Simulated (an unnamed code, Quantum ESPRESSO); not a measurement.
# 1T-ZrS2, 2 layers, AB stacking: capacitance across a vacuum gap, part 3 of 6

How does the Fermi level of 1T-ZrS2, 2 layers, AB stacking move as charge is added against a counter-electrode?

Quantum ESPRESSO 7.5; plane-wave DFT, PBEsol, GBRV ultrasoft pseudopotentials; geometry by the unnamed code with PAW datasets.

So far. Step 3 (Ground state: charge -0.0352 e): Inside the slab this potential holds the local part of the pseudopotentials, which can be repulsive at the nuclei; only its value in the vacuum has a meaning of its own. Step 3 (Ground state: charge -0.0352 e): Gauss's law asks for a slope of 180.95 q/A = -0.554 eV/Å in the gap; the run gives -0.555.

## Step 4: Self-consistent run: charge -0.0176 e

The charge is stepped; where the run before has converged, its density is the start.

File q1.in:

```
&control
  prefix = 'q1'
  outdir = './out'
  pseudo_dir = './pseudo'
  calculation = 'scf'
  tprnfor = .true.
/
&system
  ibrav = 0
  nat = 6
  ntyp = 2
  ecutwfc = 40
  ecutrho = 200
  occupations = 'smearing'
  smearing = 'fd'
  degauss = 0.004
  assume_isolated = 'esm'
  esm_bc = 'bc3'
  tot_charge = -0.0176
/
&electrons
  conv_thr = 1e-08
  mixing_beta = 0.4
  electron_maxstep = 120
  mixing_mode = 'local-TF'
  startingpot = 'file'
/
ATOMIC_SPECIES
  S   32.0600  s_pbesol_v1.4.uspp.F.UPF
  Zr  91.2240  zr_pbesol_v1.uspp.F.UPF
CELL_PARAMETERS angstrom
  3.64476018644940 0.00000000000000 -0.00000000000000
  -1.82238009322470 3.15645491216729 -0.00000000000000
  -0.00000000000000 -0.00000000000000 25.60160826030000
ATOMIC_POSITIONS crystal
  S   0.666666666667 0.333333333333 -0.133275667011
  Zr  0.000000000000 0.000000000000 -0.076246330517
  S   0.333333333333 0.666666666667 -0.019373163896
  S   -0.000000000000 -0.000000000000 0.097493259260
  Zr  0.333333333333 0.666666666667 0.154366534809
  S   0.666666666667 0.333333333333 0.211395759298
K_POINTS automatic
  24 24 1 0 0 0
```

The run is started by

```console
$ cp -r out/q0.save out/q1.save
$ OMP_NUM_THREADS=1 mpirun -n 4 pw.x -nk 4 -in q1.in > q1.out
```

What it wrote:

```text
[banner, memory and clock lines left out]
Program PWSCF v.7.5 starts
[...]
Message from routine setup:
[...]
number of electrons       =        48.02
     number of Kohn-Sham states=           29
     kinetic-energy cutoff     =      40.0000  Ry
     charge density cutoff     =     200.0000  Ry
[...]
number of k points=    61  Fermi-Dirac smearing, width (Ry)=  0.0040
[...]
Dense  grid:    94969 G-vectors     FFT dimensions: (  32,  32, 225)
[...]
The initial density is read from file :
[...]
negative rho (up, down):  1.280E-01 0.000E+00
     Starting wfcs are   42 randomized atomic wfcs
[...]
negative rho (up, down):  1.280E-01 0.000E+00
[...]
estimated scf accuracy    <       0.03081577 Ry
[...]
negative rho (up, down):  1.284E-01 0.000E+00
[...]
estimated scf accuracy    <       0.02257386 Ry
[...]
negative rho (up, down):  1.282E-01 0.000E+00
[...]
estimated scf accuracy    <       0.00449851 Ry
[...]
negative rho (up, down):  1.279E-01 0.000E+00
[...]
estimated scf accuracy    <       0.00393766 Ry
[...]
negative rho (up, down):  1.278E-01 0.000E+00
[...]
estimated scf accuracy    <       0.00225366 Ry
[...]
negative rho (up, down):  1.279E-01 0.000E+00
[...]
estimated scf accuracy    <       0.00080035 Ry
[...]
negative rho (up, down):  1.285E-01 0.000E+00
[...]
estimated scf accuracy    <       0.00127148 Ry
[...]
negative rho (up, down):  1.283E-01 0.000E+00
[...]
estimated scf accuracy    <       0.00128982 Ry
[...]
negative rho (up, down):  1.279E-01 0.000E+00
[...]
estimated scf accuracy    <       0.00007808 Ry
[...]
negative rho (up, down):  1.279E-01 0.000E+00
[...]
estimated scf accuracy    <       0.00010432 Ry
[...]
negative rho (up, down):  1.280E-01 0.000E+00
[...]
estimated scf accuracy    <       0.00006806 Ry
[...]
negative rho (up, down):  1.281E-01 0.000E+00
[...]
estimated scf accuracy    <       0.00001290 Ry
[...]
negative rho (up, down):  1.281E-01 0.000E+00
[...]
estimated scf accuracy    <       0.00001471 Ry
[...]
negative rho (up, down):  1.280E-01 0.000E+00
[...]
estimated scf accuracy    <       0.00000935 Ry
[...]
negative rho (up, down):  1.280E-01 0.000E+00
[...]
estimated scf accuracy    <       0.00000281 Ry
[...]
negative rho (up, down):  1.280E-01 0.000E+00
[...]
estimated scf accuracy    <       0.00000100 Ry
[...]
negative rho (up, down):  1.280E-01 0.000E+00
[...]
estimated scf accuracy    <       0.00000118 Ry
[...]
negative rho (up, down):  1.280E-01 0.000E+00
[...]
estimated scf accuracy    <       0.00000097 Ry
[...]
negative rho (up, down):  1.280E-01 0.000E+00
[...]
estimated scf accuracy    <       0.00000128 Ry
[...]
negative rho (up, down):  1.280E-01 0.000E+00
[...]
estimated scf accuracy    <       0.00000097 Ry
[...]
negative rho (up, down):  1.280E-01 0.000E+00
[...]
estimated scf accuracy    <       0.00000098 Ry
[...]
negative rho (up, down):  1.280E-01 0.000E+00
[...]
estimated scf accuracy    <       0.00000130 Ry
[...]
negative rho (up, down):  1.280E-01 0.000E+00
[...]
estimated scf accuracy    <       0.00000120 Ry
[...]
negative rho (up, down):  1.280E-01 0.000E+00
[...]
estimated scf accuracy    <       0.00000195 Ry
[...]
negative rho (up, down):  1.280E-01 0.000E+00
[...]
estimated scf accuracy    <       0.00001080 Ry
[...]
negative rho (up, down):  1.280E-01 0.000E+00
[...]
estimated scf accuracy    <       0.00000066 Ry
[...]
negative rho (up, down):  1.281E-01 0.000E+00
[...]
estimated scf accuracy    <       0.00000026 Ry
[...]
negative rho (up, down):  1.281E-01 0.000E+00
[...]
estimated scf accuracy    <       0.00000010 Ry
[...]
negative rho (up, down):  1.281E-01 0.000E+00
[...]
estimated scf accuracy    <       0.00000012 Ry
[...]
negative rho (up, down):  1.281E-01 0.000E+00
[...]
estimated scf accuracy    <       0.00000009 Ry
[...]
negative rho (up, down):  1.281E-01 0.000E+00
[...]
estimated scf accuracy    <       0.00000002 Ry
[...]
negative rho (up, down):  1.281E-01 0.000E+00
[...]
estimated scf accuracy    <       0.00000001 Ry
[...]
negative rho (up, down):  1.281E-01 0.000E+00
[...]
the Fermi energy is    -3.7519 ev
!    total energy              =    -295.00173402 Ry
     estimated scf accuracy    <          9.5E-09 Ry
     smearing contrib. (-TS)   =      -0.00022861 Ry
     internal energy E=F+TS    =    -295.00150541 Ry
[...]
one-electron contribution =  -26661.83071031 Ry
     hartree contribution      =   13327.03310172 Ry
     xc contribution           =     -68.75350540 Ry
     ewald contribution        =   13108.54960857 Ry
     convergence has been achieved in  33 iterations
     negative rho (up, down):  1.281E-01 0.000E+00
[...]
Total force =     0.015412     Total SCF correction =     0.000305
[...]
```

Hardware: 4 MPI ranks of Arm Neoverse V1, shared host.

Read from the output:

```
Fermi energy                                                   : -3.752 eV
vacuum line at the lower end of the cell, over the Fermi level : 5.641 eV
slope of the potential above                                   : -0.2774 eV/Å
vacuum line at the upper end of the cell, over the Fermi level : 3.751 eV
```

The electrode's potential over the Fermi level goes from 1.917 to 3.751 eV, the far face's from 5.636 to 5.641 eV.

## Step 5: Self-consistent run

q2.in is the input of step 4 with these lines changed:

```diff
@@ -1,3 +1,3 @@
 &control
-  prefix = 'q1'
+  prefix = 'q2'
   outdir = './out'
@@ -18,3 +18,3 @@
   esm_bc = 'bc3'
-  tot_charge = -0.0176
+  tot_charge = 0.0
 /
```

The run is started by

```console
$ cp -r out/q1.save out/q2.save
$ OMP_NUM_THREADS=1 mpirun -n 4 pw.x -nk 4 -in q2.in > q2.out
```

What it wrote:

```text
[banner, memory and clock lines left out]
Program PWSCF v.7.5 starts
[...]
Message from routine setup:
[...]
number of electrons       =        48.00
     number of Kohn-Sham states=           29
     kinetic-energy cutoff     =      40.0000  Ry
     charge density cutoff     =     200.0000  Ry
[...]
number of k points=    61  Fermi-Dirac smearing, width (Ry)=  0.0040
[...]
Dense  grid:    94969 G-vectors     FFT dimensions: (  32,  32, 225)
[...]
The initial density is read from file :
[...]
negative rho (up, down):  1.281E-01 0.000E+00
     Starting wfcs are   42 randomized atomic wfcs
[...]
negative rho (up, down):  1.280E-01 0.000E+00
[...]
estimated scf accuracy    <       0.02781211 Ry
[...]
negative rho (up, down):  1.284E-01 0.000E+00
[...]
estimated scf accuracy    <       0.01968427 Ry
[...]
negative rho (up, down):  1.282E-01 0.000E+00
[...]
estimated scf accuracy    <       0.00312751 Ry
[...]
negative rho (up, down):  1.280E-01 0.000E+00
[...]
estimated scf accuracy    <       0.00332896 Ry
[...]
negative rho (up, down):  1.279E-01 0.000E+00
[...]
estimated scf accuracy    <       0.00151194 Ry
[...]
negative rho (up, down):  1.279E-01 0.000E+00
[...]
estimated scf accuracy    <       0.00164389 Ry
[...]
negative rho (up, down):  1.290E-01 0.000E+00
[...]
estimated scf accuracy    <       0.00069428 Ry
[...]
negative rho (up, down):  1.281E-01 0.000E+00
[...]
estimated scf accuracy    <       0.00132405 Ry
[...]
negative rho (up, down):  1.282E-01 0.000E+00
[...]
estimated scf accuracy    <       0.00009614 Ry
[...]
negative rho (up, down):  1.282E-01 0.000E+00
[...]
estimated scf accuracy    <       0.00269589 Ry
[...]
negative rho (up, down):  1.281E-01 0.000E+00
[...]
estimated scf accuracy    <       0.00029518 Ry
[...]
negative rho (up, down):  1.283E-01 0.000E+00
[...]
estimated scf accuracy    <       0.00014248 Ry
[...]
negative rho (up, down):  1.283E-01 0.000E+00
[...]
estimated scf accuracy    <       0.00002836 Ry
[...]
negative rho (up, down):  1.282E-01 0.000E+00
[...]
estimated scf accuracy    <       0.00001505 Ry
[...]
negative rho (up, down):  1.282E-01 0.000E+00
[...]
estimated scf accuracy    <       0.00000769 Ry
[...]
negative rho (up, down):  1.282E-01 0.000E+00
[...]
estimated scf accuracy    <       0.00000701 Ry
[...]
negative rho (up, down):  1.282E-01 0.000E+00
[...]
estimated scf accuracy    <       0.00000089 Ry
[...]
negative rho (up, down):  1.282E-01 0.000E+00
[...]
estimated scf accuracy    <       0.00000103 Ry
[...]
negative rho (up, down):  1.281E-01 0.000E+00
[...]
estimated scf accuracy    <       0.00000048 Ry
[...]
negative rho (up, down):  1.281E-01 0.000E+00
[...]
estimated scf accuracy    <       0.00000026 Ry
[...]
negative rho (up, down):  1.282E-01 0.000E+00
[...]
estimated scf accuracy    <       0.00000009 Ry
[...]
negative rho (up, down):  1.282E-01 0.000E+00
[...]
estimated scf accuracy    <       0.00000005 Ry
[...]
negative rho (up, down):  1.282E-01 0.000E+00
[...]
estimated scf accuracy    <       0.00000001 Ry
[...]
negative rho (up, down):  1.281E-01 0.000E+00
[...]
estimated scf accuracy    <       0.00000001 Ry
[...]
negative rho (up, down):  1.281E-01 0.000E+00
[...]
the Fermi energy is    -5.9697 ev
!    total energy              =    -294.99563077 Ry
     estimated scf accuracy    <          7.9E-09 Ry
     smearing contrib. (-TS)   =      -0.00000118 Ry
     internal energy E=F+TS    =    -294.99562958 Ry
[...]
one-electron contribution =  -26655.36025289 Ry
     hartree contribution      =   13320.55835367 Ry
     xc contribution           =     -68.74333894 Ry
     ewald contribution        =   13108.54960857 Ry
     convergence has been achieved in  25 iterations
     negative rho (up, down):  1.281E-01 0.000E+00
[...]
Total force =     0.016278     Total SCF correction =     0.000272
[...]
```

This step gave:

| Quantity | Value |
| --- | --- |
| Fermi energy | -5.970 eV |
| vacuum line at the lower end of the cell, over the Fermi level | 5.971 eV |
| slope of the potential above | -1.14e-5 eV/Å |
| vacuum line at the upper end of the cell, over the Fermi level | 5.970 eV |

The run needed 25 iterations to bring the estimated error under 1e-08 Ry.

The electrode's potential over the Fermi level goes from 3.751 to 5.970 eV, the far face's from 5.641 to 5.971 eV. The neutral sheet has a gap, in which the smearing places the Fermi level.

## Step 6: Ground state: charge 0.0176 e

q3.in is the input of step 5 with these lines changed:

```diff
@@ -1,3 +1,3 @@
 &control
-  prefix = 'q2'
+  prefix = 'q3'
   outdir = './out'
@@ -18,3 +18,3 @@
   esm_bc = 'bc3'
-  tot_charge = 0.0
+  tot_charge = 0.0176
 /
```

The run is started by

```console
$ cp -r out/q2.save out/q3.save
$ OMP_NUM_THREADS=1 mpirun -n 4 pw.x -nk 4 -in q3.in > q3.out
```

What it wrote:

```text
[banner, memory and clock lines left out]
Program PWSCF v.7.5 starts
[...]
Message from routine setup:
[...]
number of electrons       =        47.98
     number of Kohn-Sham states=           29
     kinetic-energy cutoff     =      40.0000  Ry
     charge density cutoff     =     200.0000  Ry
[...]
number of k points=    61  Fermi-Dirac smearing, width (Ry)=  0.0040
[...]
Dense  grid:    94969 G-vectors     FFT dimensions: (  32,  32, 225)
[...]
The initial density is read from file :
[...]
negative rho (up, down):  1.281E-01 0.000E+00
     Starting wfcs are   42 randomized atomic wfcs
[...]
negative rho (up, down):  1.281E-01 0.000E+00
[...]
estimated scf accuracy    <       0.02980625 Ry
[...]
negative rho (up, down):  1.284E-01 0.000E+00
[...]
estimated scf accuracy    <       0.02115337 Ry
[...]
negative rho (up, down):  1.282E-01 0.000E+00
[...]
estimated scf accuracy    <       0.00384499 Ry
[...]
negative rho (up, down):  1.280E-01 0.000E+00
[...]
estimated scf accuracy    <       0.00392491 Ry
[...]
negative rho (up, down):  1.278E-01 0.000E+00
[...]
estimated scf accuracy    <       0.00212924 Ry
[...]
negative rho (up, down):  1.279E-01 0.000E+00
[...]
estimated scf accuracy    <       0.00386052 Ry
[...]
negative rho (up, down):  1.280E-01 0.000E+00
[...]
estimated scf accuracy    <       0.00107347 Ry
[...]
negative rho (up, down):  1.280E-01 0.000E+00
[...]
estimated scf accuracy    <       0.00350795 Ry
[...]
negative rho (up, down):  1.287E-01 0.000E+00
[...]
estimated scf accuracy    <       0.00078107 Ry
[...]
negative rho (up, down):  1.287E-01 0.000E+00
[...]
estimated scf accuracy    <       0.00186626 Ry
[...]
negative rho (up, down):  1.282E-01 0.000E+00
[...]
estimated scf accuracy    <       0.00141823 Ry
[...]
negative rho (up, down):  1.280E-01 0.000E+00
[...]
estimated scf accuracy    <       0.00012483 Ry
[...]
negative rho (up, down):  1.281E-01 0.000E+00
[...]
estimated scf accuracy    <       0.00012424 Ry
[...]
negative rho (up, down):  1.280E-01 0.000E+00
[...]
estimated scf accuracy    <       0.00013923 Ry
[...]
negative rho (up, down):  1.280E-01 0.000E+00
[...]
estimated scf accuracy    <       0.00001344 Ry
[...]
negative rho (up, down):  1.280E-01 0.000E+00
[...]
estimated scf accuracy    <       0.00003867 Ry
[...]
negative rho (up, down):  1.280E-01 0.000E+00
[...]
estimated scf accuracy    <       0.00002350 Ry
[...]
negative rho (up, down):  1.280E-01 0.000E+00
[...]
estimated scf accuracy    <       0.00003000 Ry
[...]
negative rho (up, down):  1.280E-01 0.000E+00
[...]
estimated scf accuracy    <       0.00004005 Ry
[...]
negative rho (up, down):  1.281E-01 0.000E+00
[...]
estimated scf accuracy    <       0.00005251 Ry
[...]
negative rho (up, down):  1.281E-01 0.000E+00
[...]
estimated scf accuracy    <       0.00004950 Ry
[...]
negative rho (up, down):  1.281E-01 0.000E+00
[...]
estimated scf accuracy    <       0.00004290 Ry
[...]
negative rho (up, down):  1.281E-01 0.000E+00
[...]
estimated scf accuracy    <       0.00005038 Ry
[...]
negative rho (up, down):  1.281E-01 0.000E+00
[...]
estimated scf accuracy    <       0.00005857 Ry
[...]
negative rho (up, down):  1.281E-01 0.000E+00
[...]
estimated scf accuracy    <       0.00000374 Ry
[...]
negative rho (up, down):  1.281E-01 0.000E+00
[...]
estimated scf accuracy    <       0.00000021 Ry
[...]
negative rho (up, down):  1.281E-01 0.000E+00
[...]
estimated scf accuracy    <       0.00000009 Ry
[...]
negative rho (up, down):  1.281E-01 0.000E+00
[...]
estimated scf accuracy    <       0.00000011 Ry
[...]
negative rho (up, down):  1.281E-01 0.000E+00
[...]
estimated scf accuracy    <       0.00000002 Ry
[...]
negative rho (up, down):  1.281E-01 0.000E+00
[...]
estimated scf accuracy    <       0.00000009 Ry
[...]
negative rho (up, down):  1.281E-01 0.000E+00
[...]
estimated scf accuracy    <       0.00000008 Ry
[...]
negative rho (up, down):  1.281E-01 0.000E+00
[...]
estimated scf accuracy    <       0.00000003 Ry
[...]
negative rho (up, down):  1.281E-01 0.000E+00
[...]
the Fermi energy is    -8.1949 ev
!    total energy              =    -294.98628448 Ry
     estimated scf accuracy    <          5.2E-09 Ry
     smearing contrib. (-TS)   =      -0.00023276 Ry
     internal energy E=F+TS    =    -294.98605172 Ry
[...]
one-electron contribution =  -26648.90822831 Ry
     hartree contribution      =   13314.10468025 Ry
     xc contribution           =     -68.73211223 Ry
     ewald contribution        =   13108.54960857 Ry
     convergence has been achieved in  33 iterations
     negative rho (up, down):  1.281E-01 0.000E+00
[...]
Total force =     0.016780     Total SCF correction =     0.000340
[...]
```

This step gave:

| Property | Result |
| --- | --- |
| Fermi energy | -8.195 eV |
| vacuum line at the lower end of the cell, over the Fermi level | 6.322 eV |
| slope of the potential above | 0.2774 eV/Å |
| vacuum line at the upper end of the cell, over the Fermi level | 8.195 eV |

The electrode's potential over the Fermi level goes from 5.970 to 8.195 eV, the far face's from 5.971 to 6.322 eV. The neutral sheet has a gap, in which the smearing places the Fermi level.

[end of part 3 of 6]

[Logs are printed without paths, hosts, clocks, repeated set-up lines and the standing remarks that a program may print on its own settings, such as how far it seeks lower states.]

[Hosts, paths, dates, database ids (printed as entryN), source tags and the programs' standing remarks are cut or masked in the printed files.]

[Maps of the electrostatic potential energy from the unnamed code leave out the sawtooth potential of an applied field or a dipole correction, so their vacuum need not be flat; planar profiles and work functions include it.]
